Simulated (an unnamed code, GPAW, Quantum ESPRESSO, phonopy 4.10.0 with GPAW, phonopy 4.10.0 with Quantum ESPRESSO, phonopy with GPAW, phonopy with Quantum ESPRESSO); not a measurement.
# SrTi (Pm-3m): frozen phonons in the unit cell

Wanted: relaxed cell and Γ modes of SrTi (Pm-3m), from more than one program.

Main program and level: Quantum ESPRESSO 7.5; DFT LDA, plane waves, GBRV ultrasoft pseudopotentials (first level).

Most raw output is cut from this account.

The structure was built from a prototype and need not be the compound's stable phase.

**1. Starting point**

Symmetry: Pm-3m, No. 221, cubic system. The conventional cell has a = 4.099 Å, b = 4.099 Å, c = 4.099 Å, α = 90.00°, β = 90.00°, γ = 90.00°. Nearest to Sr lie 8 Ti at 3.55 Å. Nearest to Ti lie 8 Sr at 3.55 Å. Farther neighbours are not listed.

**2. A probe with smearing**

A cheap run with smearing and empty bands tells whether the crystal has a gap, which sets the smearing width and the k meshes later on.

This step: DFT LDA, scalar-relativistic, plane waves, PAW; PAW set soft_1 (unnamed code).

input.yaml

```yaml
crystal:
  lattice:
    - [4.09908764, 0.0, 0.0]
    - [0.0, 4.09908764, 0.0]
    - [0.0, 0.0, 4.09908764]
  atoms:
    - { symbol: Sr, position: [0.0, 0.0, 0.0] }
    - { symbol: Ti, position: [0.5, 0.5, 0.5] }
kpoints:
  mp_grid: { grid: [4, 4, 4] }
hamiltonian:
  xc: lda
  pseudopotentials: { kind: paw, paw: { folder: soft_1 }, xc_functional: pbe }
scf:
  occupations: { method: gaussian, width: 0.1 }
output:
  forces: true
  stress: true
  eigenvalues: true
```

The run is started by

```console
$ dft run input.yaml --threads 4 --pin off --max-ram 9216MiB --backend cpu --events-out ev --progress --plain --runs-dir out
```

Wall time 0.46 s (4 threads of Arm Neoverse V1, shared host); peak memory 0.3 GiB; 1.2 s of CPU time.

Numbers from this step:

| Item | Value |
| --- | --- |
| pressure | -5.645 GPa |
| volume per atom | 34.44 Å³ |
| gap on the k-mesh | 0 eV |

No gap opens on this mesh, so smearing is kept; the start stands at -5.6 GPa.

**3. The level's own cell, Quantum ESPRESSO LDA**

A level has its own equilibrium cell, which is sought here; levels that aren't relaxed below take the first one's cell. Plane waves with GBRV ultrasoft potentials: the basis doesn't move with the atoms and converges with the cutoff.

This step: DFT LDA, plane waves, GBRV ultrasoft pseudopotentials (Quantum ESPRESSO 7.5).

relax.py

```python
import os
import numpy as np
from ase.io import read, write
from ase.calculators.espresso import Espresso, EspressoProfile
from ase.constraints import FixSymmetry
from ase.optimize import BFGS
from ase.filters import FrechetCellFilter

def calculator(label):
    return Espresso(profile=EspressoProfile(command='mpirun -n 4 pw.x -nk 4', pseudo_dir=os.path.abspath('pseudo')), directory=label,
                    pseudopotentials={'Sr': 'Sr.upf', 'Ti': 'Ti.upf'}, kpts=(10, 10, 10),
                    input_data=dict(ecutwfc=54.0, ecutrho=324.0, occupations='smearing', smearing='fd', degauss=0.00735, conv_thr=1e-10,
                                    mixing_beta=0.7, electron_maxstep=200, tprnfor=True, tstress=True, disk_io='none'))

atoms = read('POSCAR')
atoms.set_constraint(FixSymmetry(atoms, symprec=1e-3))
atoms.calc = calculator('relax')
opt = BFGS(FrechetCellFilter(atoms), trajectory='relax.traj')
if not opt.run(fmax=0.002, steps=80):
    raise RuntimeError('relaxation not converged')
print('cell', atoms.cell.cellpar().round(4), 'volume per atom', round(atoms.get_volume() / len(atoms), 4))
```

POSCAR

```
Sr Ti
 1.0000000000000000
     4.0990876399999996    0.0000000000000000    0.0000000000000000
     0.0000000000000000    4.0990876399999996    0.0000000000000000
     0.0000000000000000    0.0000000000000000    4.0990876399999996
 Sr  Ti 
   1   1
Direct
  0.0000000000000000  0.0000000000000000  0.0000000000000000
  0.5000000000000000  0.5000000000000000  0.5000000000000000
```

The run is started by

```console
$ python relax.py
```

Hardware: 4 MPI ranks.

Step by step:

```tsv
step	energy less that of the first step (eV)	volume (Å³)
1	0.0000	68.88
2	-0.0548	67.19
3	-0.2984	51.11
4	-0.3089	53.74
5	-0.3091	53.40
```

```tsv
conventional cell, symmetrised	before	after	change
a (Å)	4.099	3.766	-8.1 %
b (Å)	4.099	3.766	-8.1 %
c (Å)	4.099	3.766	-8.1 %
volume (Å³/atom)	34.44	26.70	-22.5 %
```

Final coordinates:

```xyz
2
Lattice="3.7658 0.0000 0.0000 0.0000 3.7658 0.0000 0.0000 0.0000 3.7658" Properties=species:S:1:pos:R:3 pbc="T T T"
Sr    0.0000    0.0000    0.0000
Ti    1.8829    1.8829    1.8829
```

Worked out from the results:

```yaml
volume_per_atom: 26.70 Å³
```

The cutoff is raised for this step, since the stress converges more slowly than the forces and a low one would shrink the cell.

**4. Forces on displaced atoms, Quantum ESPRESSO LDA (own cell)**

At the zone centre all cells move alike, so single atoms of the unit cell are moved, by 0.02 Å along the few directions that symmetry leaves unlike.

forces.py

```python
import os
import numpy as np
from ase.io import read, write
from ase.calculators.espresso import Espresso, EspressoProfile
from glob import glob

def calculator(label):
    return Espresso(profile=EspressoProfile(command='mpirun -n 4 pw.x -nk 4', pseudo_dir=os.path.abspath('pseudo')), directory=label,
                    pseudopotentials={'Sr': 'Sr.upf', 'Ti': 'Ti.upf'}, kpts=(10, 10, 10),
                    input_data=dict(ecutwfc=40.0, ecutrho=240.0, occupations='smearing', smearing='fd', degauss=0.00735, conv_thr=1e-10,
                                    mixing_beta=0.7, electron_maxstep=200, tprnfor=True, tstress=False, disk_io='none'))

forces = []
for name in sorted(glob('POSCAR-*')):
    atoms = read(name, format='vasp')
    atoms.calc = calculator(name.replace('POSCAR', 'disp'))
    forces.append(atoms.get_forces())
    print(name, 'energy', round(atoms.get_potential_energy(), 6), 'eV  largest force', round(float(abs(forces[-1]).max()), 5), 'eV/A', flush=True)
np.save('forces.npy', np.array(forces))
```

POSCAR

```
Sr Ti
 1.0000000000000000
     3.7657891000000010    0.0000000000000000    0.0000000000000000
     0.0000000000000000    3.7657891000000010    0.0000000000000000
     0.0000000000000000    0.0000000000000000    3.7657891000000010
 Sr  Ti 
   1   1
Direct
  0.0000000000000000  0.0000000000000000  0.0000000000000000
  0.5000000000000000  0.5000000000000000  0.5000000000000000
```

displace.py

```python
import phonopy
from phonopy.interface.calculator import read_crystal_structure, write_supercells_with_displacements

cell, info = read_crystal_structure('POSCAR', interface_mode='vasp')
ph = phonopy.Phonopy(cell, supercell_matrix=[1, 1, 1], primitive_matrix='P')
ph.generate_displacements(distance=0.02)
write_supercells_with_displacements('vasp', ph.supercell, ph.supercells_with_displacements)
ph.save('phonopy_disp.yaml')
print(len(ph.supercells_with_displacements), 'displaced supercells of', len(ph.supercell), 'atoms')
```

The run is started by

```console
$ python displace.py
$ python forces.py
```

Hardware: 4 MPI ranks.

The largest force component is 0.067 eV/Å. The forces are taken at 40 Ry, well under the cutoff of the relaxation, so they carry a larger basis error.

**5. Force constants by phonopy, Quantum ESPRESSO LDA (own cell)**

Forces over shifts give the constants, symmetry fills in the rest, and the drift of the forces is removed so that the acoustic modes vanish at Γ.

phonons.py

```python
import numpy as np
import phonopy

ph = phonopy.load('phonopy_disp.yaml', produce_fc=False, is_nac=False)
f = np.load('forces.npy')
ph.forces = f - f.mean(axis=1, keepdims=True)
ph.produce_force_constants()
ph.symmetrize_force_constants()
ph.run_qpoints([[0, 0, 0]])
print('THz', np.round(ph.qpoints.frequencies[0], 3))
ph.set_irreps([0, 0, 0], degeneracy_tolerance=0.05)
ph.show_irreps()
```

The run is started by

```console
$ python phonons.py
```

Numbers from this step:

| Item | Value |
| --- | --- |
| highest optical zone-centre mode (no LO-TO term) | 171.3 cm⁻¹ |
| lowest optical zone-centre mode | 171.3 cm⁻¹ |

No LO-TO term; unit eigenvectors of the mass-weighted matrix. The modes at Γ (shares of kinetic energy by element, %):

```tsv
mode	frequency (cm⁻¹)	symmetry	Sr %	Ti %
1	0.0	T1u	65	35
2	0.0	T1u	65	35
3	0.0	T1u	65	35
4	171.3	T1u	35	65
5	171.3	T1u	35	65
6	171.3	T1u	35	65
```

Displacements in mode 6 (171.3 cm⁻¹), the largest set to 1:
```
Sr1 -0.55  0.00  0.00
Ti2  1.00  0.00  0.00
```

The lowest optical mode at Γ lies at 171 cm⁻¹.

**6. Relaxing the cell, GPAW LDA**

A level has its own equilibrium cell, which is sought here; levels that aren't relaxed below take the first one's cell. Plane waves don't move with the atoms and converge with the cutoff; the PAW setups add fixed atomic parts.

This step: DFT LDA, scalar-relativistic, plane waves, GPAW PAW setups (GPAW 26.7.0).

relax.py

```python
import os
import numpy as np
from ase.io import read, write
from gpaw import GPAW, PW, FermiDirac
from ase.constraints import FixSymmetry
from ase.optimize import BFGS
from ase.filters import FrechetCellFilter

def calculator(label):
    return GPAW(mode=PW(650), xc='LDA', kpts={'size': (12, 12, 12), 'gamma': True}, occupations=FermiDirac(0.1),
                convergence={'forces': 1e-4, 'density': 1e-7}, maxiter=200, txt=label + '.txt')

atoms = read('POSCAR')
atoms.set_constraint(FixSymmetry(atoms, symprec=1e-3))
atoms.calc = calculator('relax')
opt = BFGS(FrechetCellFilter(atoms), trajectory='relax.traj')
if not opt.run(fmax=0.002, steps=80):
    raise RuntimeError('relaxation not converged')
print('cell', atoms.cell.cellpar().round(4), 'volume per atom', round(atoms.get_volume() / len(atoms), 4))
```

POSCAR is that of step 4.

The run is started by

```console
$ mpirun -n 4 gpaw python relax.py
```

Step by step:

```tsv
step	energy less that of the first step (eV)	volume (Å³)
1	0.0000	53.40
2	-0.0001	53.43
3	-0.0005	53.62
```

```tsv
conventional cell, symmetrised	before	after	change
a (Å)	3.766	3.771	+0.1 %
b (Å)	3.766	3.771	+0.1 %
c (Å)	3.766	3.771	+0.1 %
volume (Å³/atom)	26.70	26.81	+0.4 %
```

Final coordinates:

```xyz
2
Lattice="3.7709 0.0000 0.0000 0.0000 3.7709 0.0000 0.0000 0.0000 3.7709" Properties=species:S:1:pos:R:3 pbc="T T T"
Sr    0.0000    0.0000    0.0000
Ti    1.8854    1.8854    1.8854
```

Numbers from this step:

```yaml
volume_per_atom: 26.81 Å³
```

Its volume is 0.4 % above that of the first level. The cutoff is raised for this step, since the stress converges more slowly than the forces and a low one would shrink the cell.

**7. Forces on displaced atoms, GPAW LDA (own cell)**

forces.py

```python
import os
import numpy as np
from ase.io import read, write
from gpaw import GPAW, PW, FermiDirac
from glob import glob
from ase.parallel import parprint, world

def calculator(label):
    return GPAW(mode=PW(600), xc='LDA', kpts={'size': (12, 12, 12), 'gamma': True}, occupations=FermiDirac(0.1),
                convergence={'forces': 1e-4, 'density': 1e-7}, maxiter=200, txt=label + '.txt')

forces = []
for name in sorted(glob('POSCAR-*')):
    atoms = read(name, format='vasp')
    atoms.calc = calculator(name.replace('POSCAR', 'disp'))
    forces.append(atoms.get_forces())
    parprint(name, 'energy', round(atoms.get_potential_energy(), 6), 'eV  largest force', round(float(abs(forces[-1]).max()), 5), 'eV/A', flush=True)
if world.rank == 0:
    np.save('forces.npy', np.array(forces))
```

POSCAR

```
Sr Ti
 1.0000000000000000
     3.7708637999999981    0.0000000000000000    0.0000000000000000
     0.0000000000000000    3.7708637999999981    0.0000000000000000
     0.0000000000000000    0.0000000000000000    3.7708637999999981
 Sr  Ti 
   1   1
Direct
  0.0000000000000000  0.0000000000000000  0.0000000000000000
  0.5000000000000000  0.5000000000000000  0.5000000000000000
```

displace.py is that of step 4.

The run is started by

```console
$ python displace.py
$ mpirun -n 4 gpaw python forces.py
```

Numbers from this step:

```
net force left over, by displaced cell : 0, 0 eV/Å
```

The largest force component is 0.067 eV/Å.

**8. Force constants by phonopy, GPAW LDA (own cell)**

phonons.py is that of step 5.

The run is started by

```console
$ python phonons.py
```

Worked out from the results:

```
highest optical zone-centre mode (no LO-TO term) : 171.7 cm⁻¹
lowest optical zone-centre mode                  : 171.7 cm⁻¹
```

No LO-TO term; unit eigenvectors of the mass-weighted matrix. Modes at Γ, with each element's share of the kinetic energy:

```tsv
mode	frequency (cm⁻¹)	symmetry	Sr %	Ti %
1	0.0	T1u	65	35
2	0.0	T1u	65	35
3	0.0	T1u	65	35
4	171.7	T1u	35	65
5	171.7	T1u	35	65
6	171.7	T1u	35	65
```

The highest optical mode goes from 171.3 cm⁻¹ in the first level to 171.7 cm⁻¹, in a cell 0.4 % larger.

**9. The two compared: Quantum ESPRESSO LDA GBRV ultrasoft 40 (own cell) and GPAW LDA 600 (own cell)**

Modes are matched by rank at each shared wavevector, so modes of unlike symmetry can be paired where their order differs.

Numbers from this step:

* root-mean-square difference: 0.3 cm⁻¹
* largest difference: 0.3 cm⁻¹

Mode numbers are those of the first run; the acoustic modes at Γ are left out. Frequencies side by side, by row:

```tsv
q (reciprocal lattice)	mode	Quantum ESPRESSO LDA GBRV ultrasoft 40 (own cell) (cm⁻¹)	GPAW LDA 600 (own cell) (cm⁻¹)
0 0 0	4	171.3	171.7
0 0 0	5	171.3	171.7
0 0 0	6	171.3	171.7
```

The largest difference on the solved modes is 0.30 cm⁻¹, 0.18 % of the first level's highest frequency.

**10. Displaced cells, GPAW LDA dzp**

Atomic orbitals (dzp) on a grid make a smaller and less complete basis than plane waves.

This step: DFT LDA, scalar-relativistic, numerical atomic orbitals (dzp), GPAW PAW setups (GPAW 26.7.0).

Edit forces.py of step 7 so:

```diff
@@ -3,3 +3,3 @@
 from ase.io import read, write
-from gpaw import GPAW, PW, FermiDirac
+from gpaw import GPAW, FermiDirac
 from glob import glob
@@ -8,4 +8,4 @@
 def calculator(label):
-    return GPAW(mode=PW(600), xc='LDA', kpts={'size': (12, 12, 12), 'gamma': True}, occupations=FermiDirac(0.1),
-                convergence={'forces': 1e-4, 'density': 1e-7}, maxiter=200, txt=label + '.txt')
+    return GPAW(mode='lcao', basis='dzp', h=0.14, xc='LDA', kpts={'size': (12, 12, 12), 'gamma': True},
+                occupations=FermiDirac(0.1), convergence={'density': 1e-7}, maxiter=200, txt=label + '.txt')
```

POSCAR

```
Sr Ti
 1.0000000000000000
     3.7657891000000010    0.0000000000000000    0.0000000000000000
     0.0000000000000000    3.7657891000000010    0.0000000000000000
     0.0000000000000000    0.0000000000000000    3.7657891000000010
 Sr  Ti 
   1   1
Direct
  0.0000000000000000  0.0000000000000000  0.0000000000000000
  0.5000000000000000  0.5000000000000000  0.5000000000000000
```

displace.py is that of step 7.

The run is started by

```console
$ python displace.py
$ mpirun -n 4 gpaw python forces.py
```

The run was cut off at its time limit.

The time allotted to this level ran out, so this level gives no phonons.

**11. The ladder**

Results are set side by side.

Optical modes at the zone centre, no LO-TO term. Levels:

```tsv
level	volume (Å³/atom)	highest (cm⁻¹)	median (cm⁻¹)	lowest optical (cm⁻¹)	imaginary modes
Quantum ESPRESSO LDA GBRV ultrasoft 40 (own cell)	26.7	171.3	171.3	171.3	0
GPAW LDA 600 (own cell)	26.81	171.7	171.7	171.7	0
```

The highest mode spans 171.3 to 171.7 cm⁻¹ over the rows.

**12. Results**

| Quantity | Value |
| --- | --- |
| space group after relaxation | Pm-3m |
| highest and lowest optical mode, Quantum ESPRESSO LDA GBRV ultrasoft 40 (own cell) | 171 and 171 cm⁻¹ |
| highest and lowest optical mode, GPAW LDA 600 (own cell) | 172 and 172 cm⁻¹ |
| highest optical zone-centre mode (no LO-TO term) (first level) | 171.3 cm⁻¹ |

**Reading.** With Quantum ESPRESSO LDA the optical modes of SrTi at the zone centre lie at 171 cm⁻¹, so it is stable at Γ. Each in its own relaxed cell, GPAW LDA 600 misses Quantum ESPRESSO LDA GBRV ultrasoft 40 by 0.18 % of its highest frequency (root mean square). The levels ran on unlike k meshes (10×10×10 and 12×12×12), which enters the differences in a metal. Where modes are paired by rank, a crossing of modes can hide larger changes than these shares show. No phonons were obtained from GPAW LDA dzp. No row of the table has an imaginary mode at the zone centre; other wavevectors were not solved. These are harmonic frequencies at zero temperature: anharmonic shifts and linewidths and thermal expansion are left out. In a metal the frequencies hang on the k mesh and the smearing, most of all near Kohn anomalies. The unnamed code's run uses PAW files made for PBE under another functional. The structure is a hypothetical one, built on a prototype. The electrons are smeared by 0.1 eV in the forces, which acts like an electron temperature; in a metal or semimetal, modes can move by several per cent with it and with the k mesh.

[Host names and launcher messages were left out of these logs when they were recorded.]

[Logs are printed without paths, hosts, clocks, repeated set-up lines and the standing remarks that a program may print on its own settings, such as how far it seeks lower states.]

[Hosts, paths, dates, database ids (printed as entryN), source tags and the programs' standing remarks are cut or masked in the printed files.]
